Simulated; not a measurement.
# P on Nb(110): change of the work function

Aim: the work function of Nb(110) at several coverages of P (hollow site), and the dipole that each adsorbate carries.

Program: an electronic-structure code. Level of theory: plane-wave DFT, PBE, built-in PAW. Results are calculated unless marked as measured.

### 1. The structure

The cell holds 4 atoms: 4 Nb. Cell: a = 2.858 Å, b = 2.858 Å, c = 25.000 Å, α = 90.0°, β = 90.0°, γ = 70.5°. Vacuum lies along c.

### 2. The clean slab

The bare slab comes first, as the zero from which every change is counted. The two lowest layers are held at bulk places and the upper ones relax. The dipole correction removes the false field that a one-sided slab makes across the periodic vacuum, so each face gets a flat vacuum level of its own.

Input file input.yaml:

```yaml
crystal:
  lattice:
    - [2.3334523779, -1.65, 0.0]
    - [2.3334523779, 1.65, 0.0]
    - [0.0, 0.0, 25.0003571337]
  atoms:
    - { symbol: Nb, position: [0.0, 0.0, 0.3599948573] }
    - { symbol: Nb, position: [0.5, 0.5, 0.4533316191] }
    - { symbol: Nb, position: [0.0, 0.0, 0.5466683809] }
    - { symbol: Nb, position: [0.5, 0.5, 0.6400051427] }
kpoints:
  mp_grid: { grid: [12, 12, 1] }
hamiltonian:
  xc: pbe
scf:
  occupations: { method: fermi_dirac, width: 0.1 }
  convergence: { dr2_threshold: 1.0e-08 }
efield:
  axis: 3
  dipole_correction: true
  ramp_position: 0.97
  ramp_width: 0.06
relax:
  f_tol: 0.02
  max_steps: 60
  constraints: [{ sites: [0, 1] }]
output:
  write_potential: true
  write_density: true
  volumetric_format: npy
```

The run is started by

```
dft run input.yaml --threads 4 --pin off --max-ram 16384MiB --backend cpu --events-out ev --progress --plain --runs-dir out
```

Numbers of over 12 decimals in the logs are rounded to 6 here.

Log:

```text
Engine: dft, aarch64-unknown-linux-gnu
Pseudopotentials: kind: paw
Pseudopotential: Nb, paw, valence charge 13, recommended cutoff 420 eV (normal), Nb.paw
Functional definition: PBE
  parameter kappa = 0.804
  parameter beta = 0.066725
  exchange = pbe_x(kappa = kappa, mu = beta*pi^2/3)
  correlation = pbe_c(beta = beta)
Crystal: 4 atoms, lattice volume = 192.513 Å³
Basis set: ecut = 420 eV, 3769 PW (Γ), exchange–correlation on 40×40×360 points (8 copies of the dense FFT grid, shifted against one another)
Bands: 32, of which v1, the nominal top of the filled ones, is band 26 counted from 1 (25 counted from 0)
Symmetry: 4 space group operations
k-points: 43 of 144
Non-local potential: Nb, projectors of the file, l = 0: 3, l = 1: 2, l = 2: 2, l = 3: 1
PAW form: soft (Blöchl's): semilocal exchange-correlation on the pseudo side does not see the compensation charge
PAW one-centre angular grid: Nb, 590 points (default); XC on 64 Gauss nodes
Initial density: superposition of atomic densities (neutral atoms: chi_scale 0, normalization atom), corrected by the library's trained network
Initial wavefunctions: pseudopotential atomic-orbital guess
Functional: x = pbe(κ = 0.804, μ = 0.219515), c = pbe(β = 0.066725)
SCF iter   1: F=—  HF=-18207.315250 eV  |F-HF|=—  |Δ(HF+E_count)|=         —  Δρ=9.75e-3  dr2=3.31e0  ethr=1.77e-3  p=0.000 e·Å  D=2.85e-14 V/Å  ΔV_dip=-0.00 eV  dr2_dipole=3.46e-7  V_vac-E_F(+/−)=4.87/4.87 eV  ⟨swp⟩=7.8  Hψ=6620  notcnv=0
efield: sawtooth ramp at fractional position 0.9700 (set: `efield.ramp_position`, or a place that a band, a saddle search or an elastic batch's reference lends), width 0.0600; the density the first Hamiltonian is built on has a dipole p = 0.000 e·Å; the dipole correction subtracts the counter field D = 2.85e-14 V/Å, which shifts the + side's vacuum level by -0.00 eV against the − side's; the planar-averaged density in the ramp window peaks in size at 3.8e-6 e/Å³
preconditioner: auto → LDOS  [metal: Δε(μ)=0.022 eV  Ē_g=3.353 eV  σ=0.100 eV  W_gap=0.06  n_scr=16 (ndim 8)  ℏωp=12.0 eV  f_vac=0.550  D(μ)=4.82/eV (n_scr^D=16)  β→1.0]
SCF iter   2: F=—  HF=-18207.212039 eV  |F-HF|=—  |Δ(HF+E_count)|=   1.03e-1  Δρ=3.07e-3  dr2=1.93e-1  ethr=1.77e-3  p=-0.000 e·Å  D=-8.90e-6 V/Å  ΔV_dip=0.00 eV  dr2_dipole=7.29e-7  V_vac-E_F(+/−)=4.49/4.49 eV  ⟨swp⟩=2.1  Hψ=1844  notcnv=0
SCF iter   3: F=—  HF=-18207.208754 eV  |F-HF|=—  |Δ(HF+E_count)|=   3.28e-3  Δρ=5.93e-4  dr2=5.77e-3  ethr=3.70e-4  p=-0.000 e·Å  D=-3.40e-6 V/Å  ΔV_dip=0.00 eV  dr2_dipole=4.10e-8  V_vac-E_F(+/−)=4.55/4.55 eV  ⟨swp⟩=1.2  Hψ=1387  notcnv=0
SCF iter   4: F=—  HF=-18207.208629 eV  |F-HF|=—  |Δ(HF+E_count)|=   1.26e-4  Δρ=1.54e-4  dr2=7.62e-5  ethr=1.11e-5  p=0.000 e·Å  D=1.34e-7 V/Å  ΔV_dip=-0.00 eV  dr2_dipole=3.51e-10  V_vac-E_F(+/−)=4.53/4.53 eV  ⟨swp⟩=2.0  Hψ=1725  notcnv=0
SCF iter   5: F=—  HF=-18207.208643 eV  |F-HF|=—  |Δ(HF+E_count)|=   1.47e-5  Δρ=3.90e-5  dr2=6.01e-6  ethr=1.46e-7  p=0.000 e·Å  D=1.81e-7 V/Å  ΔV_dip=-0.00 eV  dr2_dipole=6.51e-11  V_vac-E_F(+/−)=4.53/4.53 eV  ⟨swp⟩=2.6  Hψ=2386  notcnv=0
SCF iter   6: F=—  HF=-18207.208496 eV  |F-HF|=—  |Δ(HF+E_count)|=   1.47e-4  Δρ=1.47e-5  dr2=2.08e-6  ethr=1.16e-8  p=-0.000 e·Å  D=-1.62e-7 V/Å  ΔV_dip=0.00 eV  dr2_dipole=6.95e-12  V_vac-E_F(+/−)=4.53/4.53 eV  ⟨swp⟩=3.0  Hψ=2770  notcnv=0
SCF iter   7: F=—  HF=-18207.208496 eV  |F-HF|=—  |Δ(HF+E_count)|=   1.30e-7  Δρ=4.32e-6  dr2=5.36e-8  ethr=4.00e-9  p=-0.000 e·Å  D=-7.89e-8 V/Å  ΔV_dip=0.00 eV  dr2_dipole=7.06e-14  V_vac-E_F(+/−)=4.53/4.53 eV  ⟨swp⟩=2.1  Hψ=1842  notcnv=0
SCF iter   8: F=-18207.208496 eV  HF=-18207.208496 eV  |F-HF|=1.09e-8  |Δ(HF+E_count)|=   6.18e-8  Δρ=1.14e-6  dr2=3.94e-9  ethr=1.92e-11  p=-0.000 e·Å  D=-4.82e-8 V/Å  ΔV_dip=0.00 eV  dr2_dipole=6.75e-14  V_vac-E_F(+/−)=4.53/4.53 eV  ⟨swp⟩=10.7  Hψ=10041  notcnv=0
SCF 1 converged in 8 iterations: F = -18207.208496 eV  dr2 = 3.94e-9
  greatest PAW one-centre occupation: 0.998 electrons in one spin orbital (limit 2), on the Nb atom at site 1 (counted from 0), in its partial waves of l = 0
relax step   1: F+E_penalty+E_count = -18207.20849629 eV  Δ(F+E_penalty+E_count) = +0.000e0 eV  max|allowed force component| = 3.894e-1 eV/Å  Δτ_max = 0.0000 Å  (8 SCF iters, accepted)
Initial density: handed on by an earlier stage of this run
Initial wavefunctions: those handed on with the density
iter 1 solved again at ethr=8.91e-4 eV; its pass at ethr=3.10e-3 eV (dr2=4.63e-1 eV) is discarded
SCF iter   1: F=—  HF=-18207.238086 eV  |F-HF|=—  |Δ(HF+E_count)|=         —  Δρ=7.19e-3  dr2=5.38e-1  ethr=8.91e-4  p=0.000 e·Å  D=2.41e-7 V/Å  ΔV_dip=-0.00 eV  dr2_dipole=3.75e-2  V_vac-E_F(+/−)=4.55/4.55 eV  ⟨swp⟩=1.5  Hψ=5041  notcnv=0
efield: sawtooth ramp at fractional position 0.9700 (set: `efield.ramp_position`, or a place that a band, a saddle search or an elastic batch's reference lends), width 0.0600; the density the first Hamiltonian is built on has a dipole p = 0.000 e·Å; the dipole correction subtracts the counter field D = 2.41e-7 V/Å, which shifts the + side's vacuum level by -0.00 eV against the − side's; the planar-averaged density in the ramp window peaks in size at 1.7e-6 e/Å³
eigensolver tolerance schedule calibrated: the retry pair's looser diagonalisation under-reported the residual by θ = 0.14 (0.26/decade); ethr = c·dr2/N_el runs at the constant in force after the calibration composes with the one it found (an armed cap, an earlier calibration), c = 1.5e-2
preconditioner: auto → LDOS  [metal: Δε(μ)=0.018 eV  Ē_g=3.370 eV  σ=0.100 eV  W_gap=0.04  n_scr=16 (ndim 8)  ℏωp=12.0 eV  f_vac=0.554  D(μ)=5.21/eV (n_scr^D=16)  β→1.0]
SCF iter   2: F=—  HF=-18207.209043 eV  |F-HF|=—  |Δ(HF+E_count)|=   2.90e-2  Δρ=3.22e-3  dr2=5.71e-2  ethr=1.58e-4  p=0.007 e·Å  D=6.44e-3 V/Å  ΔV_dip=-0.16 eV  dr2_dipole=5.95e-4  V_vac-E_F(+/−)=4.37/4.53 eV  ⟨swp⟩=3.3  Hψ=2989  notcnv=0
SCF iter   3: F=—  HF=-18207.204924 eV  |F-HF|=—  |Δ(HF+E_count)|=   4.12e-3  Δρ=1.43e-3  dr2=1.52e-2  ethr=1.68e-5  p=0.003 e·Å  D=2.81e-3 V/Å  ΔV_dip=-0.07 eV  dr2_dipole=7.68e-6  V_vac-E_F(+/−)=4.46/4.54 eV  ⟨swp⟩=3.1  Hψ=2994  notcnv=0
SCF iter   4: F=—  HF=-18207.202553 eV  |F-HF|=—  |Δ(HF+E_count)|=   2.37e-3  Δρ=3.42e-4  dr2=7.98e-4  ethr=4.45e-6  p=0.004 e·Å  D=3.39e-3 V/Å  ΔV_dip=-0.08 eV  dr2_dipole=2.67e-7  V_vac-E_F(+/−)=4.44/4.53 eV  ⟨swp⟩=2.6  Hψ=2412  notcnv=0
SCF iter   5: F=—  HF=-18207.202529 eV  |F-HF|=—  |Δ(HF+E_count)|=   2.35e-5  Δρ=9.09e-5  dr2=2.93e-5  ethr=2.34e-7  p=0.004 e·Å  D=3.58e-3 V/Å  ΔV_dip=-0.09 eV  dr2_dipole=4.90e-7  V_vac-E_F(+/−)=4.44/4.53 eV  ⟨swp⟩=3.2  Hψ=2733  notcnv=0
SCF iter   6: F=—  HF=-18207.202389 eV  |F-HF|=—  |Δ(HF+E_count)|=   1.40e-4  Δρ=2.49e-5  dr2=4.44e-6  ethr=8.60e-9  p=0.004 e·Å  D=3.50e-3 V/Å  ΔV_dip=-0.09 eV  dr2_dipole=1.74e-6  V_vac-E_F(+/−)=4.44/4.53 eV  ⟨swp⟩=3.0  Hψ=2702  notcnv=0
SCF iter   7: F=—  HF=-18207.202390 eV  |F-HF|=—  |Δ(HF+E_count)|=   4.75e-7  Δρ=7.49e-6  dr2=1.67e-7  ethr=1.30e-9  p=0.004 e·Å  D=3.50e-3 V/Å  ΔV_dip=-0.09 eV  dr2_dipole=3.59e-9  V_vac-E_F(+/−)=4.44/4.53 eV  ⟨swp⟩=2.7  Hψ=2651  notcnv=0
SCF iter   8: F=-18207.202390 eV  HF=-18207.202390 eV  |F-HF|=1.21e-8  |Δ(HF+E_count)|=   1.49e-7  Δρ=1.97e-6  dr2=9.33e-9  ethr=2.94e-12  p=0.004 e·Å  D=3.48e-3 V/Å  ΔV_dip=-0.09 eV  dr2_dipole=2.89e-9  V_vac-E_F(+/−)=4.44/4.53 eV  ⟨swp⟩=8.0  Hψ=10634  notcnv=0
SCF 2 converged in 8 iterations: F = -18207.202390 eV  dr2 = 9.33e-9
  greatest PAW one-centre occupation: 0.998 electrons in one spin orbital (limit 2), on the Nb atom at site 2 (counted from 0), in its partial waves of l = 0
relax step   2: F+E_penalty+E_count = -18207.20238996 eV  Δ(F+E_penalty+E_count) = +6.106e-3 eV  max|allowed force component| = 5.460e-1 eV/Å  Δτ_max = 0.1121 Å  (8 SCF iters, rejected (line search))
SCF iter   1: F=—  HF=-18207.232312 eV  |F-HF|=—  |Δ(HF+E_count)|=         —  Δρ=3.81e-3  dr2=1.71e-1  ethr=2.81e-3  p=0.004 e·Å  D=3.48e-3 V/Å  ΔV_dip=-0.09 eV  dr2_dipole=1.74e-2  V_vac-E_F(+/−)=4.43/4.51 eV  ⟨swp⟩=3.3  Hψ=2664  notcnv=0
efield: sawtooth ramp at fractional position 0.9700 (set: `efield.ramp_position`, or a place that a band, a saddle search or an elastic batch's reference lends), width 0.0600; the density the first Hamiltonian is built on has a dipole p = 0.004 e·Å; the dipole correction subtracts the counter field D = 3.48e-3 V/Å, which shifts the + side's vacuum level by -0.09 eV against the − side's; the planar-averaged density in the ramp window peaks in size at 6.3e-7 e/Å³
preconditioner: auto → LDOS  [metal: Δε(μ)=0.008 eV  Ē_g=3.319 eV  σ=0.100 eV  W_gap=0.02  n_scr=16 (ndim 8)  ℏωp=12.0 eV  f_vac=0.550  D(μ)=5.23/eV (n_scr^D=16)  β→1.0]
SCF iter   2: F=—  HF=-18207.224856 eV  |F-HF|=—  |Δ(HF+E_count)|=   7.46e-3  Δρ=1.60e-3  dr2=1.23e-2  ethr=3.28e-4  p=0.001 e·Å  D=6.92e-4 V/Å  ΔV_dip=-0.02 eV  dr2_dipole=1.65e-4  V_vac-E_F(+/−)=4.51/4.53 eV  ⟨swp⟩=2.0  Hψ=2164  notcnv=0
SCF iter   3: F=—  HF=-18207.224244 eV  |F-HF|=—  |Δ(HF+E_count)|=   6.13e-4  Δρ=7.77e-4  dr2=4.90e-3  ethr=2.36e-5  p=0.002 e·Å  D=2.17e-3 V/Å  ΔV_dip=-0.05 eV  dr2_dipole=2.59e-4  V_vac-E_F(+/−)=4.47/4.53 eV  ⟨swp⟩=3.0  Hψ=2617  notcnv=0
SCF iter   4: F=—  HF=-18207.223479 eV  |F-HF|=—  |Δ(HF+E_count)|=   7.65e-4  Δρ=1.96e-4  dr2=2.48e-4  ethr=9.42e-6  p=0.002 e·Å  D=1.60e-3 V/Å  ΔV_dip=-0.04 eV  dr2_dipole=3.10e-5  V_vac-E_F(+/−)=4.49/4.53 eV  ⟨swp⟩=2.2  Hψ=1964  notcnv=0
SCF iter   5: F=—  HF=-18207.223472 eV  |F-HF|=—  |Δ(HF+E_count)|=   6.98e-6  Δρ=5.31e-5  dr2=1.59e-5  ethr=4.77e-7  p=0.001 e·Å  D=1.41e-3 V/Å  ΔV_dip=-0.04 eV  dr2_dipole=1.61e-7  V_vac-E_F(+/−)=4.49/4.53 eV  ⟨swp⟩=2.1  Hψ=1981  notcnv=0
SCF iter   6: F=—  HF=-18207.223476 eV  |F-HF|=—  |Δ(HF+E_count)|=   4.05e-6  Δρ=1.30e-5  dr2=6.58e-7  ethr=3.06e-8  p=0.002 e·Å  D=1.41e-3 V/Å  ΔV_dip=-0.04 eV  dr2_dipole=8.08e-8  V_vac-E_F(+/−)=4.49/4.53 eV  ⟨swp⟩=2.4  Hψ=2238  notcnv=0
SCF iter   7: F=—  HF=-18207.223328 eV  |F-HF|=—  |Δ(HF+E_count)|=   1.48e-4  Δρ=4.71e-6  dr2=9.91e-8  ethr=1.27e-9  p=0.001 e·Å  D=1.40e-3 V/Å  ΔV_dip=-0.04 eV  dr2_dipole=1.72e-8  V_vac-E_F(+/−)=4.49/4.53 eV  ⟨swp⟩=3.0  Hψ=2706  notcnv=0
SCF iter   8: F=-18207.223328 eV  HF=-18207.223328 eV  |F-HF|=7.40e-9  |Δ(HF+E_count)|=   5.84e-8  Δρ=1.53e-6  dr2=8.89e-9  ethr=1.92e-11  p=0.001 e·Å  D=1.41e-3 V/Å  ΔV_dip=-0.04 eV  dr2_dipole=7.79e-10  V_vac-E_F(+/−)=4.49/4.53 eV  ⟨swp⟩=8.6  Hψ=10247  notcnv=0
SCF 3 converged in 8 iterations: F = -18207.223328 eV  dr2 = 8.89e-9
relax step   3: F+E_penalty+E_count = -18207.22332794 eV  Δ(F+E_penalty+E_count) = -1.483e-2 eV  max|allowed force component| = 4.453e-3 eV/Å  Δτ_max = 0.0537 Å  (8 SCF iters, accepted)
NSCF: frozen V_eff on 43 k-points
the search or the solves at the SCF's close seem to have found levels that the self-consistency loop had missed (the run counts 1). By its estimate they hold under 1e-12 electrons; where the run keeps them, the occupations were computed again with them
WARN: The output density's exchange-correlation potential varies sharply where the density is thin. Do not read a vacuum level from v_tot or v_xc, or from such a field of the output density. On a cell that repeats whose density bears no net charge and no dipole along the vacuum's axis use v_es (v_loc + v_h of the components); under efield.dipole_correction with no amplitude use v_es + v_field, which holds any externa [...]
SCF converged after 8 iterations
Free energy (F): -18207.223328 eV
Harris-Foulkes:  -18207.223328 eV  (|F-HF|=7.40e-9)
Internal energy: -18207.049194 eV  (E = F + TS)
E sigma→0 (E₀):  -18207.136261 eV
Entropy (-TS):   -0.174134 eV (-43.533 meV/atom)
Fermi energy:    4.006922 eV
Dipole field:    D = 0.001448 V/Å  (p = 0.001540 e·Å, saw-weighted, corrected)
Work function:   Φ+ = 4.4924 eV   Φ− = 4.5286 eV
Levels:          The Fermi level and band energies are counted from a zero that moves with the ramp; work functions are not
--- Per-component energies (eV) ---
  E_band       = -991.310328
  E_kinetic    = 1574.965990
  E_local      = -56308.310229  (includes V_loc(G=0)·N_el)
  E_nonlocal   = 481.684187
  E_hartree    = 27269.689687
  E_xc         = -699.311284
  E_vxc        = -847.940007  (∫ρ·V_xc dr)
  E_paw        = -12294.007992  (= ΣΔE_a)
  E_vpaw       = -431.089472  (= ΣTr[D̂ρ^β])
  E_aug_tail   = 0.000027  (compensation charges beyond the density's cutoff)
  E_efield     = 0.000001  (sawtooth field / dipole correction)
  E_vefield    = 0.000464  (∫n·V_field dr)
  E_ewald      = 21768.240419
  E_smearing   = -0.174134  (= −TS)
  E_closure    = -0.000000  (closes the sum)
  Σ components = -18207.223328   (vs F -18207.223328, Δ=0.00e0)
--- Forces (eV/Å), atoms counted from 1 ---
  atom   1  Nb     0.00000000     0.00000000     0.34062080
  atom   2  Nb     0.00000000     0.00000000    -0.33312820
  atom   3  Nb     0.00000000     0.00000000    -0.00306116
  atom   4  Nb     0.00000000     0.00000000    -0.00445260
  max |Σ_I F_I| component: 2.12e-5 eV/Å
--- Band table (eV; the first three rows and the last of 43) ---
  k-point 0: bands = [... 22 lower, 3.4466, 3.5123, 3.6764, 4.0611, 4.1727, 4.6389, 4.6520, 5.6784, ... 2 higher]
  k-point 1: bands = [... 22 lower, 3.4048, 3.4548, 3.6401, 4.0028, 4.2565, 4.3791, 4.7400, 5.2644, ... 2 higher]
  k-point 2: bands = [... 22 lower, 3.1785, 3.3530, 3.5747, 3.7357, 3.8698, 4.4583, 4.7888, 5.0334, ... 2 higher]
  k-point 42: bands = [... 22 lower, 2.6735, 3.3174, 3.8761, 5.5518, 5.7661, 6.0386, 6.2753, 6.6835, ... 2 higher]
--- Relaxed structure (3 steps of the walk, 2 accepted, 0 SCFs on fresh bases) ---
  F+E_penalty+E_count = -18207.22332794 eV   max|allowed force component| = 4.453e-3 eV/Å
  atoms:
    - { symbol: Nb, position: [0.0, 0.0, 0.359995] }
    - { symbol: Nb, position: [0.5, 0.5, 0.4533316191] }
    - { symbol: Nb, position: [0.0, 0.0, 0.547835] }
    - { symbol: Nb, position: [0.5, 0.5, 0.637856] }
```

It took 17 s on 4 threads of Arm Neoverse V1, shared host; peak memory 0.56 GiB.

Step by step:

| step | energy less that of the first step (eV) | largest force component (eV/Å) |
| --- | --- | --- |
| 1 | 0.0000 | 0.3894 |
| 2 | 0.0061 | 0.5460 |
| 3 | -0.0148 | 0.0045 |

Relaxation step 2 was tried and not accepted.

The run keeps the 4 symmetry operations that it works with, so distortions that break them were not tested.

The atoms that moved most (Å):

| atom | dx | dy | dz | length |
| --- | --- | --- | --- | --- |
| Nb4 | 0.000 | 0.000 | -0.054 | 0.054 |
| Nb3 | 0.000 | 0.000 | 0.029 | 0.029 |

The relaxed structure:

```cif
data_structure
_symmetry_space_group_name_H-M 'P 1'
_symmetry_Int_Tables_number 1
_cell_length_a 2.8579
_cell_length_b 2.8579
_cell_length_c 25.0004
_cell_angle_alpha 90.000
_cell_angle_beta 90.000
_cell_angle_gamma 70.529
_cell_volume 192.51
loop_
_atom_site_label
_atom_site_type_symbol
_atom_site_fract_x
_atom_site_fract_y
_atom_site_fract_z
_atom_site_occupancy
Nb1 Nb 0.00000 0.00000 0.35999 1
Nb2 Nb 0.50000 0.50000 0.45333 1
Nb3 Nb 0.00000 0.00000 0.54784 1
Nb4 Nb 0.50000 0.50000 0.63786 1
```

Numbers from this step:

```yaml
energy_at_zero_smearing: -18207.1363 eV
work_function_upper_face: 4.492 eV
work_function_lower_face: 4.529 eV
dipole_along_the_normal: 0.001540 e·Å
step_between_the_vacuum_levels: -0.03620 eV
```

Running mean over 2.333 Å of the planar mean; the ramp of the sawtooth is left out. Table of electron's electrostatic potential energy less the Fermi level by z:

| z (Å) | electron's electrostatic potential energy less the Fermi level (eV) |
| --- | --- |
| 3.5 | 4.53 |
| 4.0 | 4.53 |
| 4.5 | 4.52 |
| 5.0 | 4.51 |
| 5.5 | 4.47 |
| 6.0 | 4.34 |
| 6.5 | 3.95 |
| 7.0 | 2.78 |
| 7.5 | -0.525 |
| 8.0 | -5.88 |
| 8.5 | -9.88 |
| 9.0 | -11.0 |
| 9.5 | -11.1 |
| 10.0 | -11.0 |
| 10.5 | -10.9 |
| 11.0 | -10.9 |
| 11.5 | -10.9 |
| 12.0 | -10.8 |
| 12.5 | -10.6 |
| 13.0 | -10.7 |
| 13.5 | -10.9 |
| 14.0 | -11.2 |
| 14.5 | -11.7 |
| 15.0 | -11.8 |
| 15.5 | -11.5 |
| 16.0 | -11.1 |
| 16.5 | -9.62 |
| 17.0 | -5.33 |
| 17.5 | -0.0576 |
| 18.0 | 2.95 |
| 18.5 | 3.98 |
| 19.0 | 4.33 |
| 19.5 | 4.44 |
| 20.0 | 4.48 |
| 20.5 | 4.49 |
| 21.0 | 4.49 |
| 21.5 | 4.49 |

The relaxation took 3 steps and lowered the energy by 0.015 eV; the largest force on the free atoms ends at 0.0045 eV/Å.

The work function of the upper face is 4.49 eV.

(Part 1 of 4 ends here.)

[Logs are printed without paths, hosts, clocks, repeated set-up lines and the standing remarks that a program may print on its own settings, such as how far it seeks lower states.]

[Hosts, paths, dates, database ids (printed as entryN), source tags and the programs' standing remarks are cut or masked in the printed files.]

[Maps of the electrostatic potential energy from the program leave out the sawtooth potential of an applied field or a dipole correction, so their vacuum need not be flat; planar profiles and work functions include it.]
